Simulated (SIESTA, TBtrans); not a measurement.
# 17 atomic layers of CdS(001), S-terminated, between Ag(100) leads (relaxed at zero bias, lead layers held): electron transport, part 2 of 3

A study of how the conductance of 17 atomic layers of CdS(001), S-terminated, between Ag(100) leads (relaxed at zero bias, lead layers held) changes with the level of theory. The current runs along the third cell vector; the first and last atoms are layers of the leads.

SIESTA 5.4.2 and TBtrans 5.4.2; PBE, numerical atomic orbitals (DZP), PseudoDojo norm-conserving files converted to PSML; other levels are named step by step (the session's first sound run).

So far. Step 2 (Relaxation with the leads held): The path lists 5 of the run's 6 geometries; the energy of the last one is missing from the table. From the first geometry to the last the energy changes by -0.302 eV. Step 3 (One principal layer of the lead): SIESTA lists orbital radii in bohr. The longest on the lead's atoms, 6.90 bohr, is 3.65 Å, so two such orbitals overlap up to 7.30 Å; the nearest atoms of layers two apart are 10.58 Å apart.

**4. The junction at zero bias, case PBE, DZP, periodic**

This step: PBE, numerical atomic orbitals (DZP), PseudoDojo norm-conserving files converted to PSML; periodic run of the junction (SIESTA 5.4.2).

System of this step: 17 atomic layers of CdS(001), S-terminated, between Ag(100) leads as built, then relaxed. The cell holds 43 atoms: 26 Ag, 9 S and 8 Cd. Its edges and angles: a = 4.150 Å, b = 4.150 Å, c = 51.982 Å, α = 90.0°, β = 90.0°, γ = 90.0°. Regions: left electrode layer, 8 atoms (8 Ag); scattering region, 27 atoms (10 Ag, 9 S and 8 Cd); right electrode layer, 8 atoms (8 Ag). The structure's axis is c.

The junction runs as a periodic cell, and its Hamiltonian is saved for the transmission.

Contents of DEV.fdf:

```
SystemLabel DEV
NumberOfAtoms 43
NumberOfSpecies 3
%block ChemicalSpeciesLabel
  1 47 Ag
  2 16 S
  3 48 Cd
%endblock ChemicalSpeciesLabel
LatticeConstant 1.0 Ang
%block LatticeVectors
  4.150000 0.000000 0.000000
  0.000000 4.150000 0.000000
  0.000000 0.000000 51.982097
%endblock LatticeVectors
AtomicCoordinatesFormat Ang
%block AtomicCoordinatesAndAtomicSpecies
  0.000000 0.000000 1.037500 1
  2.075000 2.075000 1.037500 1
  2.075000 0.000000 3.112500 1
  0.000000 2.075000 3.112500 1
  0.000000 0.000000 5.187500 1
  2.075000 2.075000 5.187500 1
  2.075000 0.000000 7.262500 1
  0.000000 2.075000 7.262500 1
  -0.000000 -0.000000 9.278197 1
  2.075000 2.075000 9.293251 1
  2.075000 -0.000000 11.254300 1
  -0.000000 2.075000 11.459273 1
  -0.000000 0.000000 13.069977 2
  2.075000 -0.000000 14.573148 3
  2.075000 2.075000 16.014319 2
  0.000000 2.075000 17.484110 3
  0.000000 0.000000 18.956069 2
  2.075000 0.000000 20.453951 3
  2.075000 2.075000 21.951138 2
  0.000000 2.075000 23.453730 3
  -0.000000 0.000000 24.954233 2
  2.075000 -0.000000 26.454117 3
  2.075000 2.075000 27.957332 2
  0.000000 2.075000 29.453717 3
  -0.000000 0.000000 30.952995 2
  2.075000 0.000000 32.423557 3
  2.075000 2.075000 33.892728 2
  0.000000 2.075000 35.333994 3
  0.000000 0.000000 36.838393 2
  2.075000 0.000000 38.447643 1
  0.000000 2.075000 38.653216 1
  -0.000000 0.000000 40.633334 1
  2.075000 2.075000 40.618292 1
  2.075000 0.000000 42.665711 1
  -0.000000 2.075000 42.665033 1
  0.000000 0.000000 44.719597 1
  2.075000 2.075000 44.719597 1
  2.075000 0.000000 46.794597 1
  0.000000 2.075000 46.794597 1
  0.000000 0.000000 48.869597 1
  2.075000 2.075000 48.869597 1
  2.075000 0.000000 50.944597 1
  0.000000 2.075000 50.944597 1
%endblock AtomicCoordinatesAndAtomicSpecies
XC.Functional GGA
XC.Authors PBE
PAO.BasisSize DZP
PAO.EnergyShift 0.01 Ry
PAO.SplitNorm 0.15
Mesh.Cutoff 300 Ry
ElectronicTemperature 300 K
Spin non-polarized
MaxSCFIterations 200
SCF.MustConverge true
SCF.DM.Tolerance 0.0001
SCF.H.Tolerance 0.001 eV
SCF.Mixer.Method Pulay
SCF.Mixer.Weight 0.05
SCF.Mixer.History 10
WriteMullikenPop 1
%block kgrid.MonkhorstPack
  6 0 0 0.0
  0 6 0 0.0
  0 0 2 0.0
%endblock kgrid.MonkhorstPack
%block TS.Elecs
  Left
  Right
%endblock TS.Elecs
%block TS.Elec.Left
  HS ELEC.TSHS
  DM-init bulk
  chemical-potential Left
  semi-inf-direction -A3
  electrode-position 1
  bulk true
  Eta 0.0001 eV
  Out-of-core true
  tbt.Out-of-core false
%endblock TS.Elec.Left
%block TS.Elec.Right
  HS ELEC.TSHS
  DM-init bulk
  chemical-potential Right
  semi-inf-direction +A3
  electrode-position end -1
  bulk true
  Eta 0.0001 eV
  Out-of-core true
  tbt.Out-of-core false
%endblock TS.Elec.Right
%block TS.ChemPots
  Left
  Right
%endblock TS.ChemPots
%block TS.ChemPot.Left
  mu V/2
  contour.eq
    begin
      C-Left
      T-Left
    end
%endblock TS.ChemPot.Left
%block TS.Contour.C-Left
  part circle
  from -130.0 eV + V/2 to -10 kT + V/2
  points 40
  method g-legendre
%endblock TS.Contour.C-Left
%block TS.Contour.T-Left
  part tail
  from prev to inf
  points 10
  method g-fermi
%endblock TS.Contour.T-Left
%block TS.ChemPot.Right
  mu -V/2
  contour.eq
    begin
      C-Right
      T-Right
    end
%endblock TS.ChemPot.Right
%block TS.Contour.C-Right
  part circle
  from -130.0 eV - V/2 to -10 kT - V/2
  points 40
  method g-legendre
%endblock TS.Contour.C-Right
%block TS.Contour.T-Right
  part tail
  from prev to inf
  points 10
  method g-fermi
%endblock TS.Contour.T-Right
TS.Elecs.Neglect.Principal true
TS.Contours.Eq.Pole 2.5 eV
%block TS.Contours.nEq
  neq
%endblock TS.Contours.nEq
%block TS.Contour.nEq.neq
  part line
  from -|V|/2 - 5 kT to |V|/2 + 5 kT
  delta 0.02 eV
  method mid-rule
%endblock TS.Contour.nEq.neq
Diag.ParallelOverK true
SaveElectrostaticPotential true
DM.UseSaveDM true
SolutionMethod diagon
TS.HS.Save true
```

The run is started by

```sh
$ OMP_NUM_THREADS=1 mpirun -n 4 siesta DEV.fdf > periodic.scf0.out
```

The program printed:

```text
[set-up: chosen lines alone; mixer, timer, moment and ruler lines and repeats of a warning are left out throughout]
                           *  WELCOME TO SIESTA  *
reinit: Reading from file DEV.fdf
reinit: System Label: DEV
Semicore shell(s) with  8 electrons included in the valence for Ag
Semicore shell(s) with  8 electrons included in the valence for Cd
# WARNING: This information might be incomplete!
siesta: System type = bulk
initatomlists: Number of atoms, orbitals, and projectors:     43   763   774
redata: Spin configuration                          = none
redata: Mesh Cutoff                                 =   300.0000 Ry
redata: Max. number of SCF Iter                     =      200
Total number of electrons:   708.000000
siesta: k-grid: Number of k-points = 46
Attempting to read DM from file... Failed...
InitMesh: MESH = 48 x 48 x 576 = 1327104
InitMesh: Mesh cutoff (required, used) =   300.000   339.343 Ry
[...]
iscf     Eharris(eV)        E_KS(eV)     FreeEng(eV)     dDmax    Ef(eV) dHmax(eV)
   scf:    1  -149291.641972  -150112.135897  -150112.153185  1.533078 -0.626214126.681489
   scf:    2  -102211.886230  -135520.177768  -135520.214777  1.415084 -1.418336948.194947
   scf:    3  -149235.251092  -150381.397715  -150381.428292  1.590262 -1.077262 43.896364
   scf:    4  -150441.519863  -150415.382150  -150415.402279  0.146844 -1.261123 40.886083
   scf:    5  -150485.519410  -150453.774696  -150453.796528  0.192516 -1.581603 27.467400
   scf:    6  -150466.290253  -150463.568280  -150463.589212  0.056380 -1.651125 24.267211
   scf:    7  -150532.411236  -150507.694233  -150507.706587  0.422943 -2.271464  5.066001
   scf:    8  -150510.916135  -150510.599974  -150510.614388  0.149816 -2.468761  3.618869
   scf:    9  -150511.249133  -150511.018268  -150511.031855  0.018559 -2.466680  1.370035
   scf:   10  -150510.855562  -150511.081090  -150511.093758  0.028673 -2.460187  2.901589
   scf:   11  -150511.252793  -150511.190026  -150511.203140  0.007725 -2.492620  1.197621
   scf:   12  -150511.075385  -150511.168172  -150511.181837  0.012638 -2.533731  0.847457
   scf:   13  -150511.206849  -150511.215910  -150511.229151  0.026123 -2.543077  0.650867
   scf:   14  -150511.221201  -150511.221605  -150511.234951  0.003635 -2.554657  0.075308
   scf:   15  -150511.222608  -150511.222522  -150511.235796  0.004236 -2.561416  0.223205
   scf:   16  -150511.223884  -150511.223591  -150511.236845  0.004659 -2.572507  0.031558
   scf:   17  -150511.223717  -150511.223660  -150511.236903  0.001224 -2.574879  0.027936
   scf:   18  -150511.224066  -150511.223885  -150511.237097  0.002715 -2.579507  0.028544
   scf:   19  -150511.224019  -150511.223957  -150511.237165  0.000766 -2.581745  0.015621
   scf:   20  -150511.224065  -150511.224013  -150511.237217  0.000392 -2.582415  0.012870
   scf:   21  -150511.224113  -150511.224068  -150511.237268  0.000775 -2.583684  0.006581
   scf:   22  -150511.224083  -150511.224076  -150511.237273  0.000342 -2.584198  0.003659
   scf:   23  -150511.224078  -150511.224077  -150511.237276  0.000073 -2.584312  0.002087
   scf:   24  -150511.224078  -150511.224078  -150511.237276  0.000036 -2.584355  0.001142
   scf:   25  -150511.224078  -150511.224078  -150511.237277  0.000013 -2.584348  0.000920
SCF Convergence by DM+H criterion
max |DM_out - DM_in|         :     0.0000133921
max |H_out - H_in|      (eV) :     0.0009201052
SCF cycle converged after 25 iterations
[...]
siesta: E_KS(eV) =          -150511.2241
[...]
Max    0.144083    constrained
[...]
siesta: Final energy (eV):
siesta:  Band Struct. =  -22219.584668
siesta:       Kinetic =   51865.837651
siesta:       Hartree =  399911.638584
siesta:         Edftu =       0.000000
siesta:       Eso     =       0.000000
siesta:    Ext. field =       0.000000
siesta:         Exch. =  -21189.446121
siesta:         Corr. =   -1248.764852
siesta:     Bulk bias =       0.000000
siesta:   Exch.-corr. =  -22438.210973
siesta:  Ion-electron = -854854.745758
siesta:       Ion-ion =  275004.256418
siesta:       Ekinion =       0.000000
siesta: D3 dispersion =       0.000000
siesta:         Total = -150511.224078
siesta:         Fermi =      -2.584348
[...]
WARNING: BASIS_ENTHALPY and BASIS_HARRIS_ENTHALPY files are deprecated. They will be removed in future releases.
[...]
Job completed
Job completed
```

It took 11 min on 4 MPI ranks of Arm Neoverse V1, shared host; peak memory 1.5 GiB.

Numbers from this step:

```yaml
free_energy: -150511.2373 eV
fermi_energy: -2.584 eV
orbitals: 763
lead_step: -0.02335 eV
```

This run is periodic; the leads' self-energies come in only at the next step. Counted from each run's Fermi level, the end layer's on-site energies lie 0.023 eV from those of the bulk electrode, a small step on average.

**5. T(E) at 0 V, case PBE, DZP, periodic**

This step: PBE, numerical atomic orbitals (DZP), PseudoDojo norm-conserving files converted to PSML; Hamiltonian of the periodic cell between leads' self-energies (TBtrans 5.4.2).

T(E) comes from the Green function of the saved Hamiltonian with both leads attached, energy by energy.

Contents of TBT.fdf:

```
TS.Voltage 0 eV
TBT.HS DEV.TSHS
%block TBT.k
  12 0 0 0.0
  0 12 0 0.0
  0 0 1 0.0
%endblock TBT.k
%block TBT.Contour.line
  from -1.02 eV to 1.02 eV
  delta 0.04 eV
  method mid-rule
%endblock TBT.Contour.line
TBT.T.Bulk true
TBT.DOS.Gf true
TBT.T.Eig 0
TBT.Elecs.Eta 0.0001 eV
%include DEV.fdf
```

The run is started by

```sh
$ OMP_NUM_THREADS=1 mpirun -n 4 tbtrans TBT.fdf > periodic.tbt0.out
```

The program printed:

```text
[set-up: chosen lines alone; mixer, timer, moment and ruler lines and repeats of a warning are left out throughout]
                           *  WELCOME TO TBtrans  *
reinit: Reading from file TBT.fdf
reinit: System Label: DEV
tbt: Number of transport k-points = 74
tbt: Electronic temperature (reference)             =  300.0000 K
tbt: No applied bias
tbt:           >> Electrodes <<
tbt: >> Left
tbt:   Chemical shift                               =    0.000000 eV
tbt:   Electronic temperature                       =  300.000000 K
tbt:   Electrode self-energy imaginary Eta          =  0.1000E-03 eV
tbt: >> Right
tbt:   Chemical shift                               =    0.000000 eV
tbt:   Electronic temperature                       =  300.000000 K
tbt:   Electrode self-energy imaginary Eta          =  0.1000E-03 eV
ts:              >> TBtrans contour <<
 Left principal cell is perfect!
 Right principal cell is perfect!
Region (27): [A]-device
  [ 9 -- 35 ]
  [ 1 -- 8 ]
  [ 9 -- 14 ]
  [ 36 -- 43 ]
  [ 29 -- 35 ]
Region (6): [TRI] device region
tbt: [memory] sum of electrode and sparse: 12.477 MB
tbt: Estimated file size of DEV.TBT.nc: 11.038 MB
[...]
Currents (ensure entire Fermi function window):
Left -> Right, V [V] / I [A]:  0.00000     V /  0.00000     A
Left -> Right, V [V] / P [W]:  0.00000     V /  0.00000     W
```

It took 6.2 min on 4 MPI ranks; peak memory 0.23 GiB.

This step gave:

| Property | Result |
| --- | --- |
| transmission at the Fermi level | 5.56e-4 |
| open channels of the lead | 1.840 |
| conductance | 6.19e-4 G₀ |
| conductance per area | 2.78e11 S/m² |
| thermopower | -64.94 μV/K |

One spin. Transmission against energy, zero at the Fermi level:

```tsv
energy (eV)	transmission
-1.000	2.8e-4
-0.920	1.9e-4
-0.880	1.6e-4
-0.800	1.3e-4
-0.720	1.1e-4
-0.640	9.6e-5
-0.600	9.3e-5
-0.520	9.2e-5
-0.440	9.8e-5
-0.360	1.1e-4
-0.320	1.2e-4
-0.240	1.5e-4
-0.160	2.1e-4
-0.120	2.6e-4
-0.040	4.2e-4
0.000	5.6e-4
0.040	7.7e-4
0.120	0.00172
0.160	0.00273
0.240	0.00637
0.320	0.00707
0.360	0.00654
0.440	0.0101
0.520	0.0305
0.600	0.0180
0.640	0.0152
0.720	0.0281
0.760	0.0395
0.800	0.0281
0.880	0.0278
0.920	0.0321
1.000	0.0582
```

At the mean Fermi level; k in fractions of b1, b2. Transmission by k, the first 40 of 74 rows:

```tsv
k1	k2	weight	t
-0.4167	0	0.01389	2.08e-6
-0.3333	0	0.01389	1.82e-6
-0.25	0	0.01389	1.74e-6
-0.1667	0	0.01389	1.44e-6
-0.08333	0	0.01389	0.00166
0	0	0.006944	0.07327
0.5	0	0.006944	1.77e-6
-0.4167	0.08333	0.01389	3.39e-7
-0.3333	0.08333	0.01389	3.02e-7
-0.25	0.08333	0.01389	3.69e-7
-0.1667	0.08333	0.01389	1.04e-7
-0.08333	0.08333	0.01389	2.98e-5
0	0.08333	0.01389	0.001662
0.08333	0.08333	0.01389	2.98e-5
0.1667	0.08333	0.01389	1.04e-7
0.25	0.08333	0.01389	3.69e-7
0.3333	0.08333	0.01389	3.02e-7
0.4167	0.08333	0.01389	3.39e-7
0.5	0.08333	0.01389	2.91e-7
-0.4167	0.1667	0.01389	3.20e-10
-0.3333	0.1667	0.01389	1.53e-9
-0.25	0.1667	0.01389	3.67e-9
-0.1667	0.1667	0.01389	1.65e-8
-0.08333	0.1667	0.01389	1.05e-7
0	0.1667	0.01389	1.45e-6
0.08333	0.1667	0.01389	1.05e-7
0.1667	0.1667	0.01389	1.65e-8
0.25	0.1667	0.01389	3.67e-9
0.3333	0.1667	0.01389	1.53e-9
0.4167	0.1667	0.01389	3.20e-10
0.5	0.1667	0.01389	6.75e-11
-0.4167	0.25	0.01389	4.95e-11
-0.3333	0.25	0.01389	1.29e-10
-0.25	0.25	0.01389	2.44e-10
-0.1667	0.25	0.01389	3.63e-9
-0.08333	0.25	0.01389	3.61e-7
0	0.25	0.01389	1.72e-6
0.08333	0.25	0.01389	3.61e-7
0.1667	0.25	0.01389	3.63e-9
0.25	0.25	0.01389	2.44e-10
```

Mulliken DOS an atom, one spin over height of the atomic layer and energy from the Fermi level.

log10 of the mean of each cell in states/eV. Values, 12 rows by 16 columns:
```
-0.9 -1.1 -1.3 -1.7 -1.8 -1.8 -1.9 -1.9 -1.9 -1.8 -1.9 -1.7 -1.4 -1.2 -1.0 -0.9
-0.9 -1.1 -1.4 -1.8 -1.9 -1.8 -1.8 -1.9 -1.8 -1.8 -1.9 -1.8 -1.5 -1.2 -1.0 -0.9
-0.9 -1.1 -1.4 -1.8 -2.1 -2.0 -2.0 -2.1 -1.9 -2.0 -2.1 -1.9 -1.6 -1.2 -1.0 -0.9
-0.9 -1.1 -1.5 -1.9 -2.2 -2.1 -2.2 -2.3 -2.1 -2.2 -2.2 -1.9 -1.6 -1.2 -1.0 -0.9
-0.9 -1.1 -1.5 -2.0 -2.4 -2.5 -2.6 -2.7 -2.5 -2.6 -2.5 -2.1 -1.7 -1.2 -1.0 -0.9
-0.9 -1.1 -1.5 -2.0 -2.5 -2.8 -3.0 -3.1 -3.0 -2.9 -2.6 -2.1 -1.7 -1.2 -1.0 -0.9
-0.9 -1.1 -1.5 -2.0 -2.6 -3.0 -3.3 -3.5 -3.3 -3.1 -2.7 -2.1 -1.7 -1.1 -1.0 -0.9
-0.9 -1.1 -1.5 -2.0 -2.6 -3.1 -3.4 -3.6 -3.5 -3.2 -2.7 -2.1 -1.7 -1.1 -1.0 -0.9
-0.9 -1.1 -1.5 -1.9 -2.5 -3.1 -3.4 -3.6 -3.5 -3.2 -2.6 -2.1 -1.7 -1.1 -0.9 -0.8
-1.0 -1.0 -1.5 -1.9 -2.5 -3.0 -3.3 -3.5 -3.5 -3.2 -2.6 -2.1 -1.7 -1.1 -1.0 -0.9
-1.0 -1.0 -1.4 -1.8 -2.4 -3.0 -3.2 -3.4 -3.4 -3.1 -2.4 -2.0 -1.6 -1.0 -1.0 -1.0
-0.9 -0.5 -1.0 -1.6 -2.2 -2.8 -2.9 -3.1 -3.1 -2.8 -2.2 -1.8 -1.5 -0.4 -0.8 -1.0
```
Columns: height of the atomic layer (Å) from 9.29 to 42.7 (not evenly spaced); rows upwards: energy from the Fermi level (eV) from -1 to 1.

One spin. Table of open channels of the lead by energy, zero at the Fermi level:

energy (eV), open channels of the lead and a bar from the least value:
```
   -1.000       1.53 
   -0.920       1.56 ##
   -0.800       1.67 #########
   -0.720       1.67 #########
   -0.600       1.67 #########
   -0.520       1.70 ###########
   -0.440       1.76 ###############
   -0.320       1.81 ###################
   -0.240       1.78 #################
   -0.160       1.84 #####################
   -0.040       1.84 #####################
    0.000       1.84 #####################
    0.040       1.84 #####################
    0.160       1.78 #################
    0.240       1.87 #######################
    0.320       1.92 ##########################
    0.440       1.87 #######################
    0.520       1.92 ##########################
    0.600       1.92 ##########################
    0.720       1.92 ##########################
    0.800       1.98 ##############################
    0.920       1.92 ##########################
    1.000       1.92 ##########################
```

One spin; device region. Density of states, device against energy, zero at the Fermi level; read off at these points:

energy (eV), density of states, device (states/eV) and a bar from the least value:
```
   -1.000       1.64 #####
   -0.960       3.43 ##############################
   -0.920       3.38 #############################
   -0.880       1.61 #####
   -0.800       1.35 #
   -0.720       1.31 #
   -0.640       1.29 
   -0.600       1.28 
   -0.520       1.38 #
   -0.440       1.54 ####
   -0.360       1.48 ###
   -0.320       1.45 ##
   -0.240       1.36 #
   -0.160       1.42 ##
   -0.120       1.42 ##
   -0.040       1.40 ##
    0.000       1.39 ##
    0.040       1.38 #
    0.120       1.30 
    0.160       1.31 
    0.240       1.37 #
    0.320       1.56 ####
    0.360       1.53 ####
    0.440       1.37 #
    0.520       1.58 ####
    0.600       1.49 ###
    0.640       1.48 ###
    0.720       1.60 #####
    0.760       1.63 #####
    0.800       1.50 ###
    0.880       1.45 ##
    0.920       1.48 ###
    1.000       1.71 ######
```

The conductance is 6.2e-4 G0. That is a thermal mean; T at the Fermi level itself gives 5.6e-4 G0. The thermopower is negative, since T(E) rises through the Fermi level. A single transverse k-point gives 91 % of T at the Fermi level, so the value hangs on the mesh. By hand: With G0 = 2e²/h = 77.48 µS, G = 6.2e-4 × 77.48 µS = 0.0479 µS, a resistance of 20.9 MΩ a cell. Mott's formula S = −(π²k²T/3e) d ln T/dE has the factor 7.33 µV/K × eV at 300 K; T(−0.05 eV) = 3.93e-4 and T(+0.05 eV) = 8.61e-4 give a slope of 7.86 per eV and S ≈ -57.6 µV/K, against -64.9 from the full integral. Per area that is a resistance of 3.59 Ω µm². The largest transmission lies at normal incidence, 0.073.

**6. Self-consistent junction, 0 V, case basis SZP**

This step: PBE, numerical atomic orbitals (SZP), PseudoDojo norm-conserving files converted to PSML; periodic run of the junction (SIESTA 5.4.2).

Changed here: basis SZP. A smaller basis is cheaper as a rule and a larger one more complete; the conductance shows what that is worth. The electrode was run again at this level first.

DEV.fdf, as its differences from that of step 4:

```diff
@@ -62,3 +62,3 @@
 XC.Authors PBE
-PAO.BasisSize DZP
+PAO.BasisSize SZP
 PAO.EnergyShift 0.01 Ry
```

The run is started by

```sh
$ OMP_NUM_THREADS=1 mpirun -n 4 siesta DEV.fdf > szp.scf0.out
```

The program printed:

```text
[...]
initatomlists: Number of atoms, orbitals, and projectors:     43   523   774
siesta: k-grid: Number of k-points = 46
Attempting to read DM from file... Failed...
InitMesh: MESH = 48 x 48 x 576 = 1327104
[...]
iscf     Eharris(eV)        E_KS(eV)     FreeEng(eV)     dDmax    Ef(eV) dHmax(eV)
[...]
scf:   24  -150502.183627  -150502.183626  -150502.197118  0.000043 -2.541920  0.002998
   scf:   25  -150502.183627  -150502.183627  -150502.197119  0.000034 -2.542057  0.002373
   scf:   26  -150502.183627  -150502.183627  -150502.197119  0.000025 -2.542180  0.001854
   scf:   27  -150502.183627  -150502.183627  -150502.197119  0.000024 -2.542299  0.000985
[...]
SCF Convergence by DM+H criterion
max |DM_out - DM_in|         :     0.0000240657
max |H_out - H_in|      (eV) :     0.0009849838
SCF cycle converged after 27 iterations
siesta:         Total = -150502.183627
siesta:         Fermi =      -2.542299
Job completed
```

It took 3.8 min on 4 MPI ranks; peak memory 1.3 GiB.

This step gave:

| Quantity | Value |
| --- | --- |
| free energy | -150502.1971 eV |
| Fermi energy | -2.542 eV |
| orbitals | 523 |
| lead step | -0.02546 eV |

Counted from each run's Fermi level, the end layer's on-site energies lie 0.025 eV from those of the bulk electrode, a small step on average.

(Continued in part 3 of 3.)

[Logs are printed without paths, hosts, clocks, repeated set-up lines and the standing remarks that a program may print on its own settings, such as how far it seeks lower states.]

[Hosts, paths, dates, database ids (printed as entryN), source tags and the programs' standing remarks are cut or masked in the printed files.]

[The hand estimate by Mott's formula is printed only where it lies within 25 % of the full integral.]
